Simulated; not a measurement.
# The 1T-MnSe2 bilayer (AA) between two gates, part 2 of 3

How do the bands of the 1T-MnSe2 bilayer (AA) follow a displacement field between two gates?

Plane-wave DFT, LDA, built-in PAW (the session's first sound run).

So far. Step 2 (Relaxing the slab): The lattice constant a goes from 3.490 to 3.314 Å.

## Step 3: Gated layer, displacement field 0

The slab is cut off from its images along the normal. Two sheets of opposite charge stand for the gates, so the stack stays neutral in a displacement field; barriers ahead of the sheets keep electrons from leaking to them. The uncharged case sets the zero.

The cell differs from the one that the last finished run ended in (c 48.621 → 47.336 Å).

input.yaml

```yaml
crystal:
  lattice:
    - [3.3142568689, 0.0, 0.0]
    - [-1.6571284345, 2.8702306432, 0.0]
    - [0.0, 0.0, 47.3363820388]
  atoms:
    - { symbol: Se, position: [0.6666666667, 0.3333333333, 0.4098327579], spin: -0.05 }
    - { symbol: Mn, position: [0.0, 0.0, 0.4407406678], spin: 2.32 }
    - { symbol: Se, position: [0.3333333333, 0.6666666667, 0.4707840881], spin: -0.04 }
    - { symbol: Se, position: [0.6666666667, 0.3333333333, 0.5292159119], spin: -0.04 }
    - { symbol: Mn, position: [0.0, 0.0, 0.5592593322], spin: 2.32 }
    - { symbol: Se, position: [0.3333333333, 0.6666666667, 0.5901672421], spin: -0.05 }
  periodic: [true, true, false]
  symmetry: { detect: true }
magnetization:
  spin_polarized: true
kpoints:
  mp_grid: { grid: [24, 24, 1] }
  band_path:
    path: [[0, 0, 0], [0.5, 0, 0], [0.33333333, 0.33333333, 0], [0, 0, 0]]
    npoints: 16
hamiltonian:
  xc: lda
scf:
  occupations: { method: fermi_dirac, width: 0.02585 }
  convergence: { dr2_threshold: 1.0e-10 }
output:
  forces: true
  eigenvalues: true
  dos: { projected: true, e_range: [-3, 3], de: 0.01 }
  write_potential: true
  write_density: true
  volumetric_format: npy
  elf: true
external_charges:
  - { charge: 0, barrier: 10, axis: 3, height: 32.436, sigma: 0.25 }
  - { charge: 0, barrier: 10, axis: 3, height: 14.9, sigma: 0.25 }
```

Started as:

```console
$ dft run input.yaml --threads 4 --pin off --max-ram 12288MiB --backend cpu --events-out ev --progress --plain --runs-dir out
```

Numbers of over 12 decimals in the logs are rounded to 6 here.

The log of the run:

```text
[...]
Crystal: 6 atoms, lattice volume = 450.296 Å³
Basis set: ecut = 420 eV, 8943 PW (Γ)
Bands: 60, of which v1, the nominal top of the filled ones, is band 47 counted from 1 (46 counted from 0)
Symmetry: 6 space group operations
k-points: 61 of 576 (time reversal used)
[...]
Starting moments: Σ|m| = 4.82 μB on 6 of 6 sites
[...]
SCF iter  24: F=-29217.831563 eV  HF=-29217.831563 eV  |F-HF|=0.00e0  |Δ(HF+E_count)|=   1.40e-8  Δρ=8.35e-9 (↑8.09e-9 ↓8.35e-9)  dr2=1.72e-12  dr2_m=1.87e-14  M=4.776 μB ∫|m|=5.320 μB  ethr=1.00e-12  ⟨swp⟩=7.9  Hψ=37646  notcnv=0
SCF 1 converged in 24 iterations: F = -29217.831563 eV  dr2 = 1.72e-12
[...]
NSCF: frozen V_eff on 49 k-points
SCF converged after 24 iterations
Magnetization: 4.7760 μB (49.3880 up, 44.6120 down)
Absolute magnetization: 5.3098 μB (∫|ρ↑−ρ↓|, with the PAW one-centre terms)
[...]
Per-site moments (μB) at R_I (Å): [(-0.043189, 0.993603), (2.332611, 0.983441), (-0.041756, 0.983441), (-0.041756, 0.983441), (2.332611, 0.983441), (-0.043189, 0.993603)]
Free energy (F): -29217.831563 eV
[...]
Internal energy: -29217.824702 eV  (E = F + TS)
E sigma→0 (E₀):  -29217.828133 eV
Entropy (-TS):   -0.006861 eV (-1.144 meV/atom)
Fermi energy:    -5.350291 eV
[...]
--- Forces (eV/Å), atoms and charges each counted from 1 ---
  atom   1  Se     0.00000000     0.00000000    -0.00400310
  atom   2  Mn    -0.00000000    -0.00000000    -0.00566046
  atom   3  Se    -0.00000000    -0.00000000     0.00068914
  atom   4  Se     0.00000000     0.00000000    -0.00068939
  atom   5  Mn     0.00000000     0.00000000     0.00566041
  atom   6  Se    -0.00000000    -0.00000000     0.00400292
  external charge   1     0.00000000     0.00000000     0.00040255
  external charge   2     0.00000000     0.00000000    -0.00040212
  max |Σ_I F_I| component, the external charges' with the atoms': 2.43e-8 eV/Å
--- Band table (eV; the first three rows and the last of 122) ---
  k-point 0 ↑: bands = [... 43 lower, -7.0275, -6.9995, -5.6072, -4.6966, -4.6966, -4.5428, -4.5428, -2.8429, ... 9 higher]
  k-point 1 ↑: bands = [... 43 lower, -7.0187, -7.0034, -5.6626, -4.7516, -4.7150, -4.6603, -4.5545, -3.0070, ... 9 higher]
  k-point 2 ↑: bands = [... 43 lower, -7.0117, -7.0100, -5.8212, -5.0291, -4.8080, -4.7722, -4.5952, -3.3912, ... 9 higher]
  k-point 60 ↓: bands = [... 43 lower, -7.8355, -4.7505, -4.7458, -4.4937, -4.4937, -4.2919, -4.2919, -3.4252, ... 9 higher]
```

The job ended after 5.7 min (4 threads of Arm Neoverse V1, shared host; peak memory 3.2 GiB; 22 min of CPU time).

Numbers from this step:

```yaml
energy_at_zero_smearing: -29217.8281 eV
total_moment: 4.776 μB
site_moments: -0.04319, 2.333, -0.04176, -0.04176, 2.333, -0.04319 μB
potential_beyond_the_upper_barrier_and_gate_less_the_barrier_from_the_fermi_level: 5.350 eV
```

Running mean over a fixed 2.5 Å (it still follows the layers) of the planar mean; beyond a gate it holds the 10 eV model barrier. Table of electron's electrostatic potential energy less the Fermi level by z:

| z (Å) | electron's electrostatic potential energy less the Fermi level (eV) |
| --- | --- |
| 4 | 15.4 |
| 6 | 15.4 |
| 8 | 15.4 |
| 10 | 15.4 |
| 12 | 15.4 |
| 14 | 13.9 |
| 16 | 6.13 |
| 18 | 2.46 |
| 20 | -6.66 |
| 22 | -5.74 |
| 24 | -0.788 |
| 26 | -7.37 |
| 28 | -3.49 |
| 30 | 4.67 |
| 32 | 8.61 |
| 34 | 15.3 |
| 36 | 15.4 |
| 38 | 15.4 |
| 40 | 15.4 |
| 42 | 15.4 |

The density of states has structure finer than the step of the table below, so its rows give means over 0.1 eV, whole bins alone (the curve runs from -3 to 1.99 eV). Peaks (eV: height): total -2.58: 9.11, -2.52: 9.16, -1.66: 10.6, -1.57: 10.1, 0.82: 16.9, 0.94: 12.2, 1.08: 19.1; up -2.97: 4.98, -2.41: 5.18, -1.66: 8.42, -1.57: 6.47, -1.35: 5.53, -1.03: 5.28, 1.81: 5.17; down -2.58: 6.45, 0.08: 3.96, 0.82: 14.5, 0.94: 10.3, 1.08: 17.8, 1.26: 6.07.

The density of states by energy, zero at the Fermi level; means over each step; values in states/eV a cell:

| energy (eV) | total | up | down |
| --- | --- | --- | --- |
| -2.9 | 5.87 | 2.50 | 3.37 |
| -2.8 | 5.73 | 2.37 | 3.36 |
| -2.7 | 6.61 | 2.37 | 4.24 |
| -2.6 | 7.93 | 2.60 | 5.33 |
| -2.5 | 7.83 | 3.17 | 4.66 |
| -2.4 | 6.13 | 3.84 | 2.30 |
| -2.3 | 5.48 | 3.40 | 2.09 |
| -2.2 | 4.86 | 2.87 | 1.99 |
| -2.1 | 5.16 | 3.06 | 2.09 |
| -2.0 | 5.28 | 3.10 | 2.18 |
| -1.9 | 4.74 | 2.17 | 2.56 |
| -1.8 | 6.20 | 3.77 | 2.43 |
| -1.7 | 7.09 | 4.73 | 2.36 |
| -1.6 | 8.05 | 5.40 | 2.65 |
| -1.5 | 6.56 | 4.43 | 2.13 |
| -1.4 | 4.12 | 2.28 | 1.84 |
| -1.3 | 5.57 | 3.97 | 1.60 |
| -1.2 | 4.59 | 3.41 | 1.18 |
| -1.1 | 4.52 | 3.52 | 1.00 |
| -1.0 | 5.19 | 4.27 | 0.921 |
| -0.9 | 4.06 | 3.13 | 0.926 |
| -0.8 | 4.61 | 3.53 | 1.08 |
| -0.7 | 3.79 | 2.83 | 0.960 |
| -0.6 | 3.40 | 2.46 | 0.944 |
| -0.5 | 2.71 | 1.98 | 0.726 |
| -0.4 | 2.58 | 1.67 | 0.916 |
| -0.3 | 2.76 | 1.37 | 1.39 |
| -0.2 | 2.79 | 1.12 | 1.67 |
| -0.1 | 2.79 | 0.997 | 1.79 |
| 0.0 | 3.21 | 0.923 | 2.28 |
| 0.1 | 4.23 | 0.856 | 3.38 |
| 0.2 | 3.91 | 0.831 | 3.08 |
| 0.3 | 2.80 | 0.878 | 1.92 |
| 0.4 | 2.67 | 1.05 | 1.62 |
| 0.5 | 3.27 | 1.67 | 1.60 |
| 0.6 | 2.62 | 1.70 | 0.922 |
| 0.7 | 1.60 | 1.51 | 0.0834 |
| 0.8 | 7.54 | 2.01 | 5.52 |
| 0.9 | 9.82 | 1.75 | 8.07 |
| 1.0 | 10.8 | 2.40 | 8.38 |
| 1.1 | 11.9 | 1.39 | 10.5 |
| 1.2 | 5.27 | 1.77 | 3.51 |
| 1.3 | 4.44 | 1.81 | 2.64 |
| 1.4 | 4.06 | 2.92 | 1.15 |
| 1.5 | 2.17 | 2.17 | 0 |
| 1.6 | 2.52 | 2.50 | 0.0172 |
| 1.7 | 3.90 | 2.79 | 1.10 |
| 1.8 | 5.08 | 3.66 | 1.42 |
| 1.9 | 6.54 | 4.36 | 2.17 |

Projected DOS per atom over height of the atomic layer and energy from the Fermi level. Layers: Se Mn Se Se Mn Se from below.

Values in states/eV, 22 rows by 6 columns, each cell a mean:
```
0.82 1.28 0.77 0.77 1.28 0.82
0.45 0.67 0.46 0.46 0.67 0.45
0.40 0.72 0.47 0.47 0.72 0.40
0.50 2.16 0.45 0.45 2.16 0.50
0.77 3.95 0.67 0.67 3.95 0.77
0.41 1.59 0.35 0.35 1.59 0.41
0.33 0.84 0.31 0.31 0.84 0.33
0.25 1.01 0.27 0.27 1.01 0.25
0.27 1.29 0.25 0.25 1.29 0.27
0.27 0.86 0.23 0.23 0.86 0.27
0.32 0.69 0.28 0.28 0.69 0.32
0.49 0.73 0.46 0.46 0.73 0.49
0.54 1.03 0.57 0.57 1.03 0.54
0.49 1.41 0.48 0.48 1.41 0.49
0.54 1.42 0.50 0.50 1.42 0.54
0.96 1.67 0.72 0.72 1.67 0.96
0.94 1.59 0.66 0.66 1.59 0.94
0.74 1.08 0.66 0.66 1.08 0.74
0.73 1.20 0.59 0.59 1.20 0.73
1.00 1.63 0.71 0.71 1.63 1.00
1.08 1.65 0.96 0.96 1.65 1.08
0.89 1.20 0.89 0.89 1.20 0.89
```
Columns: height of the atomic layer (Å) from 19.4 to 27.9 (not evenly spaced); rows upwards: energy from the Fermi level (eV) from -2.98 to 1.97.

Projected DOS per atom, spin up over height of the atomic layer and energy from the Fermi level. Layers: Se Mn Se Se Mn Se from below.

Ten even steps from '0' (0.08 states/eV) to '9' (1.46 states/eV), each cell a mean:
```
443344
222222
122221
111111
121121
111111
111111
000000
000000
000000
111111
131131
252252
181181
181181
291192
291192
151151
161161
261162
141141
231132
```
Columns: height of the atomic layer (Å) from 19.4 to 27.9 (not evenly spaced); rows upwards: energy from the Fermi level (eV) from -2.98 to 1.97.

Projected DOS per atom, spin down over height of the atomic layer and energy from the Fermi level. Layers: Se Mn Se Se Mn Se from below.

Ten even steps from '_' (0.04 states/eV) to '@' (3.54 states/eV), each cell a mean:
```
__..____..__
____________
____________
__++____++__
..@@....@@..
__--____--__
__..____..__
__::____::__
__--____--__
__..____..__
__..____..__
____________
____________
____________
____________
..__....__..
..__....__..
..__....__..
..________..
............
::::....::::
............
```
Columns: height of the atomic layer (Å) from 19.4 to 27.9 (not evenly spaced); rows upwards: energy from the Fermi level (eV) from -2.98 to 1.97.

Deep bands are left out, so band numbers here count from the lowest band kept and differ from the log's. The electronic bands at the labelled points (eV, zero at the Fermi level; # counts the bands kept):

| point | up #15 | up #16 | up #17 | up #18 | down #11 | down #12 | down #13 | down #14 |
| --- | --- | --- | --- | --- | --- | --- | --- | --- |
| Γ | 0.65 | 0.65 | 0.81 | 0.81 | -0.09 | -0.09 | 0.22 | 0.66 |
| halfway | -0.81 | -0.41 | -0.09 | 0.13 | -1.06 | -0.95 | -0.22 | -0.08 |
| M | -1.58 | -1.33 | -1.18 | -1.11 | -1.50 | -1.27 | -0.55 | -0.37 |
| halfway | -1.34 | -1.29 | -1.08 | -0.83 | -2.45 | -2.16 | 0.19 | 0.38 |
| K | -1.18 | -1.18 | -0.91 | -0.91 | -2.49 | -2.49 | 0.60 | 0.60 |
| halfway | -0.90 | -0.65 | -0.57 | 0.03 | -1.51 | -1.13 | 0.16 | 0.26 |
| Γ | 0.65 | 0.65 | 0.81 | 0.81 | -0.09 | -0.09 | 0.22 | 0.66 |

Spin density in the ca plane at fractional y = 0.000, with atoms of Mn within 0.2 Å of it.

Ten even steps from '0' (0.0 e/Å³) to '9' (4.0 e/Å³), each cell a mean:
```
00000000000000000000000264100000000000156200
00000000000000000000000011000000000000011000
00000000000000000000000000000000000000000000
00000000000000000000000000000000000000000000
00000000000000000000000000000000000000000000
00000000000000000000000000000000000000000000
00000000000000000000000000000000000000000000
00000000000000000000000132000000000000023100
00000000000000000000000497100000000000279300
```
Columns run along c (16.0 Å, from fractional 0.26 to 0.59 of the cell), rows up along a (3.3 Å). Atoms in or near the plane, at fractional coordinates: Mn at (0.44, 0.00), Mn at (0.56, 0.00).

Valence density in the ca plane at fractional y = 0.000, with atoms of Mn within 0.2 Å of it. It is the smooth field of the valence electrons, not physical close to the nuclei.

Values in e/Å³, 5 rows by 16 columns, each cell a mean:
```
 0  0  0  0  0  0  0  0  5  4  0  0  0  0  8  1
 0  0  0  0  0  0  0  0  0  0  0  0  0  0  0  0
 0  0  0  0  0  0  0  0  0  0  0  0  0  0  0  0
 0  0  0  0  0  0  0  0  1  1  0  0  0  0  1  0
 0  0  0  0  0  0  0  0  7  7  0  0  0  1 13  2
```
Columns run along c (16.0 Å, from fractional 0.26 to 0.59 of the cell), rows up along a (3.3 Å). Atoms in or near the plane, at fractional coordinates: Mn at (0.44, 0.00), Mn at (0.56, 0.00).

Electrostatic potential energy in the ca plane at fractional y = 0.000, with atoms of Mn within 0.2 Å of it. With pseudopotentials it is smooth inside the atoms' cores, unlike the true potential.

Ten even steps from '0' (-54 eV) to '9' (10 eV), each cell a mean:
```
99999999988888888888774000267888888876200157
99999999988888888888776422577788888777522467
99999999988888888877777666777778887777766777
99999999988888888876667777766677877666777776
99999999988888888876567777765677877656777776
99999999988888888877667777776778887767777776
99999999988888888887777545677778887777644577
99999999988888888888775100377888888876300257
99999999988888888888874000267888888876100047
```
Columns run along c (16.0 Å, from fractional 0.26 to 0.59 of the cell; values clipped at the 3rd and 97th percentile), rows up along a (3.3 Å). Atoms in or near the plane, at fractional coordinates: Mn at (0.44, 0.00), Mn at (0.56, 0.00).

There is no gap.

## Step 4: Gated layer, displacement field 1.81 V/nm

input.yaml: that of step 3 with these lines changed.

```diff
@@ -29,3 +29,2 @@
   eigenvalues: true
-  dos: { projected: true, e_range: [-3, 3], de: 0.01 }
   write_potential: true
@@ -33,5 +32,6 @@
   volumetric_format: npy
-  elf: true
 external_charges:
   - { charge: 0, barrier: 10, axis: 3, height: 32.436, sigma: 0.25 }
+  - { charge: -0.009513, axis: 3, height: 33.936, sigma: 0.5 }
   - { charge: 0, barrier: 10, axis: 3, height: 14.9, sigma: 0.25 }
+  - { charge: 0.009513, axis: 3, height: 13.4, sigma: 0.5 }
```

The log of the run:

```text
[...]
Crystal: 6 atoms, lattice volume = 450.296 Å³
Basis set: ecut = 420 eV, 8943 PW (Γ)
Bands: 60, of which v1, the nominal top of the filled ones, is band 47 counted from 1 (46 counted from 0)
Symmetry: 6 space group operations
k-points: 61 of 576 (time reversal used)
[...]
Starting moments: Σ|m| = 4.82 μB on 6 of 6 sites
[...]
SCF iter  24: F=-29217.823731 eV  HF=-29217.823731 eV  |F-HF|=1.05e-9  |Δ(HF+E_count)|=   6.53e-9  Δρ=9.22e-9 (↑8.50e-9 ↓9.22e-9)  dr2=1.79e-12  dr2_m=1.65e-14  M=4.776 μB ∫|m|=5.320 μB  ethr=1.00e-12  ⟨swp⟩=7.5  Hψ=38043  notcnv=0
SCF 1 converged in 24 iterations: F = -29217.823731 eV  dr2 = 1.79e-12
[...]
SCF converged after 24 iterations
Magnetization: 4.7760 μB (49.3880 up, 44.6120 down)
Absolute magnetization: 5.3098 μB (∫|ρ↑−ρ↓|, with the PAW one-centre terms)
[...]
Per-site moments (μB) at R_I (Å): [(-0.042434, 0.993603), (2.328809, 0.983441), (-0.041956, 0.983441), (-0.041558, 0.983441), (2.336386, 0.983441), (-0.043931, 0.993603)]
Free energy (F): -29217.823731 eV
[...]
Internal energy: -29217.816869 eV  (E = F + TS)
E sigma→0 (E₀):  -29217.820300 eV
Entropy (-TS):   -0.006862 eV (-1.144 meV/atom)
Fermi energy:    -5.352481 eV
[...]
--- Forces (eV/Å), atoms and charges each counted from 1 ---
  atom   1  Se     0.00000000     0.00000000    -0.00349044
  atom   2  Mn    -0.00000000    -0.00000000    -0.00089527
  atom   3  Se    -0.00000000    -0.00000000    -0.00533226
  atom   4  Se     0.00000000     0.00000000    -0.00681800
  atom   5  Mn     0.00000000     0.00000000     0.01078958
  atom   6  Se    -0.00000000    -0.00000000     0.00590290
  external charge   1     0.00000000     0.00000000     0.00032605
  external charge   2     0.00000000     0.00000000    -0.00086077
  external charge   3     0.00000000     0.00000000    -0.00049923
  external charge   4     0.00000000     0.00000000     0.00086066
  max |Σ_I F_I| component, the external charges' with the atoms': 1.68e-5 eV/Å
--- Band table (eV; the first three rows and the last of 122) ---
  k-point 0 ↑: bands = [... 43 lower, -7.0361, -6.9951, -5.6094, -4.6991, -4.6991, -4.5447, -4.5447, -2.8453, ... 9 higher]
  k-point 1 ↑: bands = [... 43 lower, -7.0299, -6.9964, -5.6648, -4.7542, -4.7175, -4.6621, -4.5565, -3.0094, ... 9 higher]
  k-point 2 ↑: bands = [... 43 lower, -7.0277, -6.9983, -5.8234, -5.0314, -4.8100, -4.7746, -4.5972, -3.3937, ... 9 higher]
  k-point 60 ↓: bands = [... 43 lower, -7.8267, -4.7547, -4.7460, -4.4969, -4.4950, -4.2953, -4.2927, -3.4306, ... 9 higher]
```

It took 6.1 min on 4 threads; peak memory 3.2 GiB; 24 min of CPU time.

Numbers from this step:

```yaml
energy_at_zero_smearing: -29217.8203 eV
site_moments: -0.04243, 2.329, -0.04196, -0.04156, 2.336, -0.04393 μB
potential_beyond_the_upper_barrier_and_gate_less_the_barrier_from_the_fermi_level: 6.227 eV
```

Deep bands are left out, so band numbers here count from the lowest band kept and differ from the log's. Electronic bands along the path, in eV, zero at the Fermi level; # counts the bands kept:

| point | up #15 | up #16 | up #17 | up #18 | down #11 | down #12 | down #13 | down #14 |
| --- | --- | --- | --- | --- | --- | --- | --- | --- |
| Γ | 0.65 | 0.65 | 0.81 | 0.81 | -0.08 | -0.08 | 0.22 | 0.66 |
| halfway | -0.81 | -0.41 | -0.09 | 0.13 | -1.06 | -0.95 | -0.22 | -0.08 |
| M | -1.58 | -1.33 | -1.18 | -1.11 | -1.50 | -1.27 | -0.55 | -0.37 |
| halfway | -1.34 | -1.29 | -1.08 | -0.83 | -2.45 | -2.16 | 0.19 | 0.38 |
| K | -1.18 | -1.18 | -0.91 | -0.91 | -2.50 | -2.47 | 0.60 | 0.61 |
| halfway | -0.90 | -0.65 | -0.57 | 0.03 | -1.51 | -1.13 | 0.16 | 0.26 |
| Γ | 0.65 | 0.65 | 0.81 | 0.81 | -0.08 | -0.08 | 0.22 | 0.66 |

There is no gap.

Of the bands kept, 6 cross the Fermi level on this path, both spins counted.

## Step 5: Gated layer, displacement field -1.81 V/nm

input.yaml: that of step 4 with these lines changed.

```diff
@@ -34,4 +34,4 @@
   - { charge: 0, barrier: 10, axis: 3, height: 32.436, sigma: 0.25 }
-  - { charge: -0.009513, axis: 3, height: 33.936, sigma: 0.5 }
+  - { charge: 0.009513, axis: 3, height: 33.936, sigma: 0.5 }
   - { charge: 0, barrier: 10, axis: 3, height: 14.9, sigma: 0.25 }
-  - { charge: 0.009513, axis: 3, height: 13.4, sigma: 0.5 }
+  - { charge: -0.009513, axis: 3, height: 13.4, sigma: 0.5 }
```

The log of the run:

```text
[...]
Crystal: 6 atoms, lattice volume = 450.296 Å³
Basis set: ecut = 420 eV, 8943 PW (Γ)
Bands: 60, of which v1, the nominal top of the filled ones, is band 47 counted from 1 (46 counted from 0)
Symmetry: 6 space group operations
k-points: 61 of 576 (time reversal used)
[...]
Starting moments: Σ|m| = 4.82 μB on 6 of 6 sites
[...]
k-point 0 ↑: bands = [... 43 lower, -7.0362, -6.9952, -5.6094, -4.6991, -4.6991, -4.5448, -4.5448, -2.8454, ... 9 higher]
  k-point 1 ↑: bands = [... 43 lower, -7.0300, -6.9965, -5.6649, -4.7542, -4.7175, -4.6622, -4.5566, -3.0095, ... 9 higher]
  k-point 2 ↑: bands = [... 43 lower, -7.0278, -6.9984, -5.8234, -5.0315, -4.8101, -4.7747, -4.5973, -3.3937, ... 9 higher]
  k-point 60 ↓: bands = [... 43 lower, -7.8267, -4.7547, -4.7461, -4.4970, -4.4951, -4.2954, -4.2928, -3.4307, ... 9 higher]
[key lines of the parts left out:]
SCF converged after 24 iterations
Magnetization: 4.7760 μB (49.3880 up, 44.6120 down)
Free energy (F): -29217.823731 eV
Fermi energy:    -5.352549 eV
```

It took 6.2 min on 4 threads; peak memory 3.2 GiB.

Deep bands are left out, so band numbers here count from the lowest band kept and differ from the log's. The electronic bands at the labelled points (eV, zero at the Fermi level; # counts the bands kept):

(Unchanged from step 4.)

There is no gap.

Of the bands kept, 6 cross the Fermi level on this path, both spins counted.

## Step 6: Gated layer, displacement field 3.62 V/nm

input.yaml: that of step 5 with these lines changed.

```diff
@@ -34,4 +34,4 @@
   - { charge: 0, barrier: 10, axis: 3, height: 32.436, sigma: 0.25 }
-  - { charge: 0.009513, axis: 3, height: 33.936, sigma: 0.5 }
+  - { charge: -0.019025, axis: 3, height: 33.936, sigma: 0.5 }
   - { charge: 0, barrier: 10, axis: 3, height: 14.9, sigma: 0.25 }
-  - { charge: -0.009513, axis: 3, height: 13.4, sigma: 0.5 }
+  - { charge: 0.019025, axis: 3, height: 13.4, sigma: 0.5 }
```

The log of the run:

```text
[...]
Crystal: 6 atoms, lattice volume = 450.296 Å³
Basis set: ecut = 420 eV, 8943 PW (Γ)
Bands: 60, of which v1, the nominal top of the filled ones, is band 47 counted from 1 (46 counted from 0)
Symmetry: 6 space group operations
k-points: 61 of 576 (time reversal used)
[...]
Starting moments: Σ|m| = 4.82 μB on 6 of 6 sites
[...]
k-point 0 ↑: bands = [... 43 lower, -7.0550, -6.9890, -5.6160, -4.7066, -4.7066, -4.5506, -4.5506, -2.8524, ... 9 higher]
  k-point 1 ↑: bands = [... 43 lower, -7.0504, -6.9889, -5.6715, -4.7621, -4.7250, -4.6677, -4.5625, -3.0166, ... 9 higher]
  k-point 2 ↑: bands = [... 43 lower, -7.0489, -6.9903, -5.8301, -5.0385, -4.8164, -4.7820, -4.6033, -3.4010, ... 9 higher]
  k-point 60 ↓: bands = [... 43 lower, -7.8217, -4.7646, -4.7495, -4.5049, -4.5011, -4.3030, -4.2978, -3.4406, ... 9 higher]
[key lines of the parts left out:]
SCF converged after 24 iterations
Magnetization: 4.7760 μB (49.3880 up, 44.6120 down)
Free energy (F): -29217.800242 eV
Fermi energy:    -5.359148 eV
```

Wall time 6.1 min (4 threads); peak memory 3.2 GiB; 24 min of CPU time.

There is no gap.

[end of part 2 of 3]

[Logs are printed without paths, hosts, clocks, repeated set-up lines and the standing remarks that a program may print on its own settings, such as how far it seeks lower states.]

[Hosts, paths, dates, database ids (printed as entryN), source tags and the programs' standing remarks are cut or masked in the printed files.]

[Maps of the electrostatic potential energy from the program leave out the sawtooth potential of an applied field or a dipole correction, so their vacuum need not be flat; planar profiles and work functions include it.]

[The density of states shown here was stored with 400 of the rows of the run's finer table, so its peaks can read low, often by over a quarter, or be missed, and its means over a window can be off by a tenth or more.]
